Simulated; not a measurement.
# Ti2CS2 MXene monolayer in a perpendicular field, part 2 of 4

Aim: how the Ti2CS2 MXene monolayer screens a field along its normal, and what the field does to its bands. A positive field points along +c.

Plane-wave DFT, LDA, built-in PAW (the session's first sound run).

So far. Step 2 (Relaxing the slab): The lattice constant a goes from 3.100 to 3.125 Å.

## (3) Atoms held, field 0

A sawtooth potential applies the field, turning back in the middle of the vacuum. With the dipole correction the typed value is the field outside the slab. The induced dipole is small, so the SCF threshold is tight.

The cell differs from the one that the last finished run ended in (c 42.808 → 23.461 Å).

Contents of input.yaml:

```yaml
crystal:
  lattice:
    - [3.124587889, 0.0, 0.0]
    - [-1.5622939445, 2.7059724882, 0.0]
    - [0.0, 0.0, 23.4612001601]
  atoms:
    - { symbol: S, position: [0.3333333333, 0.6666666667, 0.3836120888] }
    - { symbol: Ti, position: [0.6666666667, 0.3333333333, 0.4490961531] }
    - { symbol: C, position: [0.0, 0.0, 0.5] }
    - { symbol: Ti, position: [0.3333333333, 0.6666666667, 0.5509038469] }
    - { symbol: S, position: [0.6666666667, 0.3333333333, 0.6163879112] }
kpoints:
  mp_grid: { grid: [18, 18, 1] }
  band_path:
    path: [[0, 0, 0], [0.5, 0, 0], [0.33333333, 0.33333333, 0], [0, 0, 0]]
    npoints: 16
hamiltonian:
  xc: lda
scf:
  occupations: { method: fermi_dirac, width: 0.02585 }
  convergence: { dr2_threshold: 1.0e-10 }
efield:
  axis: 3
  dipole_correction: true
  ramp_position: 0.97
  ramp_width: 0.06
  amplitude: 0
output:
  dos: { projected: true, e_range: [-6, 5] }
  bader: true
  write_potential: true
  write_density: true
  volumetric_format: npy
  elf: true
```

On the command line:

```
dft run input.yaml --threads 4 --pin off --max-ram 6144MiB --backend cpu --events-out ev --progress --plain --runs-dir out
```

Numbers of over 12 decimals in the logs are rounded to 6 here.

The log of the run:

```text
[...]
Crystal: 5 atoms, lattice volume = 198.366 Å³
Basis set: ecut = 420 eV, 3859 PW (Γ)
Bands: 25, of which v1, the nominal top of the filled ones, is band 20 counted from 1 (19 counted from 0)
Symmetry: 6 space group operations
k-points: 37 of 324 (time reversal used)
[...]
SCF iter   1: F=—  HF=-6888.300213 eV  |F-HF|=—  |Δ(HF+E_count)|=         —  Δρ=6.16e-3  dr2=1.21e-1  ethr=1.77e-3  p=0.000 e·Å  D=6.18e-14 V/Å  ΔV_dip=-0.00 eV  dr2_dipole=3.74e-8  V_vac-E_F(+/−)=6.48/6.48 eV  ⟨swp⟩=7.9  Hψ=4951  notcnv=0
efield: sawtooth ramp at fractional position 0.9700 (set: `efield.ramp_position`, or a place that a band, a saddle search or an elastic batch's reference lends), width 0.0600; the density the first Hamiltonian is built on has a dipole p = 0.000 e·Å; the dipole correction subtracts the counter field D = 6.18e-14 V/Å, which shifts the + side's vacuum level by -0.00 eV against the − side's; the planar-averaged density in the ramp window peaks in size at 1.6e-5 e/Å³
[...]
SCF iter   2: F=—  HF=-6888.308311 eV  |F-HF|=—  |Δ(HF+E_count)|=   8.10e-3  Δρ=7.05e-3  dr2=1.98e-1  ethr=3.02e-4  p=-0.000 e·Å  D=-1.85e-5 V/Å  ΔV_dip=0.00 eV  dr2_dipole=3.79e-8  V_vac-E_F(+/−)=6.07/6.07 eV  ⟨swp⟩=3.0  Hψ=1899  notcnv=0  defer=20
[...]
SCF iter   9: F=-6888.277049 eV  HF=-6888.277049 eV  |F-HF|=3.82e-11  |Δ(HF+E_count)|=   1.93e-9  Δρ=1.80e-7  dr2=3.20e-11  ethr=1.00e-12  p=-0.000 e·Å  D=-2.27e-8 V/Å  ΔV_dip=0.00 eV  dr2_dipole=6.25e-14  V_vac-E_F(+/−)=6.29/6.29 eV  ⟨swp⟩=7.5  Hψ=3115  notcnv=0
SCF 1 converged in 9 iterations: F = -6888.277049 eV  dr2 = 3.20e-11
[...]
NSCF: frozen V_eff on 49 k-points
efield: sawtooth ramp at fractional position 0.9700 (kept from the solve that this one continues, or follows in the run), width 0.0600; the density the first Hamiltonian is built on has a dipole p = -0.000 e·Å; the dipole correction subtracts the counter field D = -2.27e-8 V/Å, which shifts the + side's vacuum level by +0.00 eV against the − side's; the planar-averaged density in the ramp window peaks in size at 4.6e-6 e/Å³
[...]
SCF converged after 9 iterations
Free energy (F): -6888.277049 eV
[...]
Internal energy: -6888.273528 eV  (E = F + TS)
E sigma→0 (E₀):  -6888.275289 eV
Entropy (-TS):   -0.003521 eV (-0.704 meV/atom)
Fermi energy:    -0.319225 eV
Dipole field:    D = 0.000000 V/Å  (p = 0.000000 e·Å, saw-weighted, corrected)
Work function:   Φ+ = 6.2943 eV   Φ− = 6.2943 eV
Levels:          The Fermi level and band energies are counted from a zero that moves with the ramp; work functions are not
[...]
--- Band table (eV; the first three rows and the last of 37) ---
  k-point 0: bands = [... 16 lower, -1.0087, -1.0087, 0.5467, 0.5467, 0.6768, 1.0267, 1.0267, 1.8409, ... 1 higher]
  k-point 1: bands = [... 16 lower, -1.0132, -0.8471, 0.1688, 0.2877, 0.6150, 1.2086, 1.2245, 1.8597, ... 1 higher]
  k-point 2: bands = [... 16 lower, -1.0410, -0.8330, -0.5300, -0.0855, 0.4831, 1.3410, 1.3910, 1.9486, ... 1 higher]
  k-point 36: bands = [... 16 lower, -3.2061, -2.5993, -2.4491, -2.4491, 1.6513, 1.9291, 1.9291, 2.6957, ... 1 higher]
--- Bader charges: 5 sites ---
  site symbol  charge [e]  shift [e]
     0      S     -0.7342     0.0006
     1     Ti      1.5782     0.0010
     2      C     -1.6880     0.0008
     3     Ti      1.5782     0.0010
     4      S     -0.7342     0.0006
  estimated error of the sums over rays = 8.6e-4 e
```

The job ended after 14 s (4 threads of Intel Xeon Platinum 8488C (Sapphire Rapids), shared host; peak memory 0.64 GiB; 55 s of CPU time).

The column dr2 measures how far the density is from self-consistency, as an energy; F and HF (Harris–Foulkes) agree once it is small.

Numbers from this step:

* energy at zero smearing: -6888.2753 eV
* work function, upper face: 6.294 eV
* dipole along the normal: 3.45e-7 e·Å

Running mean over a fixed 2.8 Å (it still follows the layers) of the planar mean; the ramp of the sawtooth is left out. Electron's electrostatic potential energy less the Fermi level against z:

z (Å), electron's electrostatic potential energy less the Fermi level (eV) and a bar from the least value:
```
      3.0       6.29 ##############################
      3.5       6.29 ##############################
      4.0       6.29 ##############################
      4.5       6.29 ##############################
      5.0       6.29 ##############################
      5.5       6.29 ##############################
      6.0       6.26 ##############################
      6.5       6.11 ##############################
      7.0       5.40 ############################
      7.5       3.36 ########################
      8.0       0.86 ###################
      8.5      -1.29 ###############
      9.0      -3.87 ##########
      9.5      -6.56 ####
     10.0      -7.78 ##
     10.5      -8.00 #
     11.0      -8.06 #
     11.5      -8.67 
     12.0      -8.63 
     12.5      -8.04 #
     13.0      -8.00 #
     13.5      -7.75 ##
     14.0      -6.38 #####
     14.5      -3.65 ##########
     15.0      -1.13 ###############
     15.5       1.05 ###################
     16.0       3.55 ########################
     16.5       5.50 ############################
     17.0       6.14 ##############################
     17.5       6.26 ##############################
     18.0       6.29 ##############################
     18.5       6.29 ##############################
     19.0       6.29 ##############################
     19.5       6.29 ##############################
     20.0       6.29 ##############################
     20.5       6.29 ##############################
```

The density of states has structure finer than the step of the table below, so its rows give means over 0.2 eV, whole bins alone (the curve runs from -6 to 1.86 eV). Peaks (eV: height): -3.90: 10.1, -3.85: 13.9, -2.83: 6.67, -2.72: 8.17, -2.58: 9.07, -2.20: 7.33, -1.26: 5.61.

Table of density of states by energy, zero at the Fermi level; means over each step:

| energy (eV) | density of states (states/eV a cell) |
| --- | --- |
| -5.8 | 0 |
| -5.6 | 0.383 |
| -5.4 | 0.692 |
| -5.2 | 0.994 |
| -5.0 | 1.22 |
| -4.8 | 1.98 |
| -4.6 | 3.02 |
| -4.4 | 3.37 |
| -4.2 | 2.69 |
| -4.0 | 2.62 |
| -3.8 | 8.27 |
| -3.6 | 1.84 |
| -3.4 | 1.80 |
| -3.2 | 2.47 |
| -3.0 | 2.94 |
| -2.8 | 5.51 |
| -2.6 | 6.99 |
| -2.4 | 5.29 |
| -2.2 | 5.04 |
| -2.0 | 4.15 |
| -1.8 | 3.43 |
| -1.6 | 3.50 |
| -1.4 | 4.57 |
| -1.2 | 4.40 |
| -1.0 | 3.07 |
| -0.8 | 2.88 |
| -0.6 | 2.58 |
| -0.4 | 1.36 |
| -0.2 | 1.36 |
| 0.0 | 1.26 |
| 0.2 | 1.28 |
| 0.4 | 1.35 |
| 0.6 | 1.50 |
| 0.8 | 2.05 |
| 1.0 | 1.29 |
| 1.2 | 0.883 |
| 1.4 | 1.72 |
| 1.6 | 2.78 |

Projected DOS per atom over height of the atomic layer and energy from the Fermi level. Layers: S Ti C Ti S from below.

Ten even steps from '_' (0.00 states/eV) to '@' (1.73 states/eV), each cell a mean:
```
..++__++..
__::__::__
__--__--__
..::__::..
..::__::..
....__....
--......--
==::..::==
##--::--##
##::::::##
**--::--**
++++##++++
**##@@##**
----++----
::..::..::
**--**--**
==::==::==
++::::::++
--......--
..........
__________
__________
```
Columns: height of the atomic layer (Å) from 9 to 14.5 (not evenly spaced); rows upwards: energy from the Fermi level (eV) from -5.96 to 1.78.

Electronic bands along the path, in eV, zero at the Fermi level:

| point | band 17 | band 18 | band 19 | band 20 | band 21 | band 22 | band 23 | band 24 |
| --- | --- | --- | --- | --- | --- | --- | --- | --- |
| Γ | -0.69 | -0.69 | 0.87 | 0.87 | 1.00 | 1.35 | 1.35 | 2.16 |
| halfway | -1.91 | -1.00 | -0.86 | -0.30 | 0.09 | 1.91 | 2.01 | 2.59 |
| M | -2.60 | -1.38 | -1.27 | -0.55 | -0.30 | 2.12 | 2.73 | 3.02 |
| halfway | -2.71 | -2.12 | -1.95 | -1.61 | 0.83 | 2.55 | 2.56 | 2.95 |
| K | -2.89 | -2.28 | -2.13 | -2.13 | 1.97 | 2.25 | 2.25 | 3.01 |
| halfway | -1.97 | -1.61 | -1.20 | -1.03 | 1.10 | 1.18 | 2.43 | 2.94 |
| Γ | -0.69 | -0.69 | 0.87 | 0.87 | 1.00 | 1.35 | 1.35 | 2.16 |

Valence density in the ca plane at fractional y = 0.333, with atoms of Ti and S within 0.2 Å of it. It is the smooth field of the valence electrons, not physical close to the nuclei.

Ten steps, logarithmic in the rise over the least value, from '0' (0.00 × 1e0 e/Å³) to '9' (9.31 × 1e0 e/Å³), each cell a mean:
```
00000000000000122334654332223445432100000000
00000000000000112247997322223455553100000000
00000000000000011248998421123552553100000000
00000000000000112237986322223455543100000000
00000000000000123334554332223344432000000000
00000000000001234432223333333333211000000000
00000000000001234432223344443222110000000000
00000000000001233333223333333333221000000000
```
Columns run along c (16.0 Å, from fractional 0.13 to 0.82 of the cell), rows up along a (3.1 Å). Atoms in or near the plane, at fractional coordinates: Ti at (0.45, 0.67), S at (0.62, 0.67).

Electrostatic potential energy in the ca plane at fractional y = 0.333, with atoms of Ti and S within 0.2 Å of it. With pseudopotentials it is smooth inside the atoms' cores, unlike the true potential.

Ten even steps from '0' (-36 eV) to '9' (6 eV), each cell a mean:
```
99999999999999999999887423688888874358999999
99999999999999999999984000268888840005899999
99999999999999999999973000168998720103899999
99999999999999999999985100378888840005999999
99999999999999999998887534688877775468999999
99999999999999999987778878888765788899999999
99999999999999999987678888887755688999999999
99999999999999999998778777888766788889999999
```
Columns run along c (16.0 Å, from fractional 0.08 to 0.76 of the cell; values clipped at the 3rd and 97th percentile), rows up along a (3.1 Å). Atoms in or near the plane, at fractional coordinates: Ti at (0.45, 0.67), S at (0.62, 0.67).

ELF in the ca plane at fractional y = 0.333, with atoms of Ti and S within 0.2 Å of it. It is the smooth field of the valence electrons, not physical close to the nuclei.

Ten even steps from '0' (0.00) to '9' (0.93), each cell a mean:
```
00000000000000000235642343234311478899752100
00000000000000000011212646412213786479985200
00000000000000000001103503511124773069986310
00000000000000000012322656412213686589975200
00000000000000001245652233234311378898742000
00000000000000013578876212576311135553200000
00000000000000014688887424676321112210000000
00000000000000012577875211466311136664310000
```
Columns run along c (16.0 Å, from fractional 0.08 to 0.76 of the cell), rows up along a (3.1 Å). Atoms in or near the plane, at fractional coordinates: Ti at (0.45, 0.67), S at (0.62, 0.67).

The work function of the upper face is 6.29 eV.

## (4) Single point, field 0.05 V/Å

input.yaml: that of step 3 with these lines changed.

```diff
@@ -26,6 +26,4 @@
   ramp_width: 0.06
-  amplitude: 0
+  amplitude: 0.05
 output:
-  dos: { projected: true, e_range: [-6, 5] }
-  bader: true
   write_potential: true
@@ -33,2 +31 @@
   volumetric_format: npy
-  elf: true
```

The log of the run:

```text
[...]
Crystal: 5 atoms, lattice volume = 198.366 Å³
Basis set: ecut = 420 eV, 3859 PW (Γ)
Bands: 25, of which v1, the nominal top of the filled ones, is band 20 counted from 1 (19 counted from 0)
Symmetry: 6 space group operations
k-points: 37 of 324 (time reversal used)
[...]
k-point 0: bands = [... 16 lower, -1.0088, -1.0088, 0.5467, 0.5467, 0.6767, 1.0266, 1.0266, 1.8408, ... 1 higher]
  k-point 1: bands = [... 16 lower, -1.0133, -0.8472, 0.1687, 0.2876, 0.6149, 1.2086, 1.2244, 1.8596, ... 1 higher]
  k-point 2: bands = [... 16 lower, -1.0411, -0.8331, -0.5301, -0.0856, 0.4830, 1.3409, 1.3909, 1.9486, ... 1 higher]
  k-point 36: bands = [... 16 lower, -3.2038, -2.5994, -2.4549, -2.4435, 1.6512, 1.9290, 1.9291, 2.6948, ... 1 higher]
[key lines of the parts left out:]
SCF converged after 12 iterations
Free energy (F): -6888.277487 eV
Fermi energy:    -0.319298 eV
Dipole field:    D = 0.015977 V/Å  (p = 0.017514 e·Å, saw-weighted, corrected)
```

Run time: 6.3 s. Hardware: 4 threads; peak memory 0.6 GiB.

The dipole is 0.0175 e·Å.

## (5) Atoms held, field -0.05 V/Å

input.yaml: that of step 4 with these lines changed.

```diff
@@ -26,3 +26,3 @@
   ramp_width: 0.06
-  amplitude: 0.05
+  amplitude: -0.05
 output:
```

The log of the run:

```text
[...]
Crystal: 5 atoms, lattice volume = 198.366 Å³
Basis set: ecut = 420 eV, 3859 PW (Γ)
Bands: 25, of which v1, the nominal top of the filled ones, is band 20 counted from 1 (19 counted from 0)
Symmetry: 6 space group operations
k-points: 37 of 324 (time reversal used)
[...]
k-point 0: bands = [... 16 lower, -1.0088, -1.0088, 0.5467, 0.5467, 0.6767, 1.0266, 1.0266, 1.8408, ... 1 higher]
  k-point 1: bands = [... 16 lower, -1.0133, -0.8472, 0.1687, 0.2876, 0.6149, 1.2086, 1.2244, 1.8596, ... 1 higher]
  k-point 2: bands = [... 16 lower, -1.0411, -0.8331, -0.5301, -0.0856, 0.4830, 1.3409, 1.3909, 1.9486, ... 1 higher]
  k-point 36: bands = [... 16 lower, -3.2038, -2.5994, -2.4549, -2.4435, 1.6512, 1.9290, 1.9291, 2.6948, ... 1 higher]
[key lines of the parts left out:]
SCF converged after 12 iterations
Free energy (F): -6888.277487 eV
Fermi energy:    -0.319299 eV
Dipole field:    D = -0.015977 V/Å  (p = -0.017514 e·Å, saw-weighted, corrected)
```

Wall time 6.3 s (4 threads); peak memory 0.61 GiB.

The dipole is -0.0175 e·Å.

## (6) Atoms held, field 0.1 V/Å

input.yaml: that of step 5 with these lines changed.

```diff
@@ -26,3 +26,3 @@
   ramp_width: 0.06
-  amplitude: -0.05
+  amplitude: 0.1
 output:
```

The log of the run:

```text
[...]
Crystal: 5 atoms, lattice volume = 198.366 Å³
Basis set: ecut = 420 eV, 3859 PW (Γ)
Bands: 25, of which v1, the nominal top of the filled ones, is band 20 counted from 1 (19 counted from 0)
Symmetry: 6 space group operations
k-points: 37 of 324 (time reversal used)
[...]
k-point 0: bands = [... 16 lower, -1.0091, -1.0091, 0.5464, 0.5464, 0.6765, 1.0264, 1.0264, 1.8406, ... 1 higher]
  k-point 1: bands = [... 16 lower, -1.0135, -0.8474, 0.1685, 0.2873, 0.6147, 1.2083, 1.2242, 1.8594, ... 1 higher]
  k-point 2: bands = [... 16 lower, -1.0413, -0.8334, -0.5303, -0.0858, 0.4828, 1.3407, 1.3906, 1.9483, ... 1 higher]
  k-point 36: bands = [... 16 lower, -3.2017, -2.5996, -2.4607, -2.4381, 1.6509, 1.9287, 1.9289, 2.6937, ... 1 higher]
[key lines of the parts left out:]
SCF converged after 12 iterations
Free energy (F): -6888.278801 eV
Fermi energy:    -0.319516 eV
Dipole field:    D = 0.031956 V/Å  (p = 0.035031 e·Å, saw-weighted, corrected)
```

It took 6.2 s on 4 threads; peak memory 0.6 GiB; 24 s of CPU time.

The dipole is 0.0350 e·Å.

## (7) Single point, field 0.2 V/Å

input.yaml: that of step 6 with these lines changed.

```diff
@@ -26,3 +26,3 @@
   ramp_width: 0.06
-  amplitude: 0.1
+  amplitude: 0.2
 output:
```

The log of the run:

```text
[...]
Crystal: 5 atoms, lattice volume = 198.366 Å³
Basis set: ecut = 420 eV, 3859 PW (Γ)
Bands: 25, of which v1, the nominal top of the filled ones, is band 20 counted from 1 (19 counted from 0)
Symmetry: 6 space group operations
k-points: 37 of 324 (time reversal used)
[...]
k-point 0: bands = [... 16 lower, -1.0100, -1.0100, 0.5455, 0.5455, 0.6755, 1.0255, 1.0255, 1.8397, ... 1 higher]
  k-point 1: bands = [... 16 lower, -1.0145, -0.8485, 0.1676, 0.2864, 0.6138, 1.2074, 1.2232, 1.8585, ... 1 higher]
  k-point 2: bands = [... 16 lower, -1.0423, -0.8346, -0.5311, -0.0867, 0.4819, 1.3398, 1.3895, 1.9474, ... 1 higher]
  k-point 36: bands = [... 16 lower, -3.1979, -2.6005, -2.4730, -2.4277, 1.6500, 1.9276, 1.9281, 2.6912, ... 1 higher]
[key lines of the parts left out:]
SCF converged after 12 iterations
Free energy (F): -6888.284056 eV
Fermi energy:    -0.320384 eV
Dipole field:    D = 0.063917 V/Å  (p = 0.070068 e·Å, saw-weighted, corrected)
```

Elapsed: 6.2 s, on 4 threads; peak memory 0.61 GiB.

The dipole is 0.0701 e·Å.

## (8) Atoms held, field 0.3 V/Å

input.yaml: that of step 7 with these lines changed.

```diff
@@ -26,4 +26,6 @@
   ramp_width: 0.06
-  amplitude: 0.2
+  amplitude: 0.3
 output:
+  dos: { projected: true, e_range: [-6, 5] }
+  bader: true
   write_potential: true
@@ -31 +33,2 @@
   volumetric_format: npy
+  elf: true
```

The log of the run:

```text
[...]
Crystal: 5 atoms, lattice volume = 198.366 Å³
Basis set: ecut = 420 eV, 3859 PW (Γ)
Bands: 25, of which v1, the nominal top of the filled ones, is band 20 counted from 1 (19 counted from 0)
Symmetry: 6 space group operations
k-points: 37 of 324 (time reversal used)
[...]
k-point 36: bands = [... 16 lower, -3.1948, -2.6021, -2.4858, -2.4179, 1.6483, 1.9258, 1.9266, 2.6881, ... 1 higher]
--- Bader charges: 5 sites ---
  site symbol  charge [e]  shift [e]
     0      S     -0.7470     0.0006
     1     Ti      1.5781     0.0010
     2      C     -1.6880     0.0008
     3     Ti      1.5782     0.0010
     4      S     -0.7213     0.0006
  estimated error of the sums over rays = 9.2e-4 e
[key lines of the parts left out:]
SCF converged after 12 iterations
Free energy (F): -6888.292815 eV
Fermi energy:    -0.321837 eV
Dipole field:    D = 0.095887 V/Å  (p = 0.105115 e·Å, saw-weighted, corrected)
```

Elapsed: 15 s, on 4 threads; peak memory 0.61 GiB.

The dipole is 0.105 e·Å.

(Continued in part 3 of 4.)

[Logs are printed without paths, hosts, clocks, repeated set-up lines and the standing remarks that a program may print on its own settings, such as how far it seeks lower states.]

[Hosts, paths, dates, database ids (printed as entryN), source tags and the programs' standing remarks are cut or masked in the printed files.]

[Maps of the electrostatic potential energy from the program leave out the sawtooth potential of an applied field or a dipole correction, so their vacuum need not be flat; planar profiles and work functions include it.]

[The density of states shown here was stored with 400 of the rows of the run's finer table, so its peaks can read low, often by over a quarter, or be missed, and its means over a window can be off by a tenth or more.]
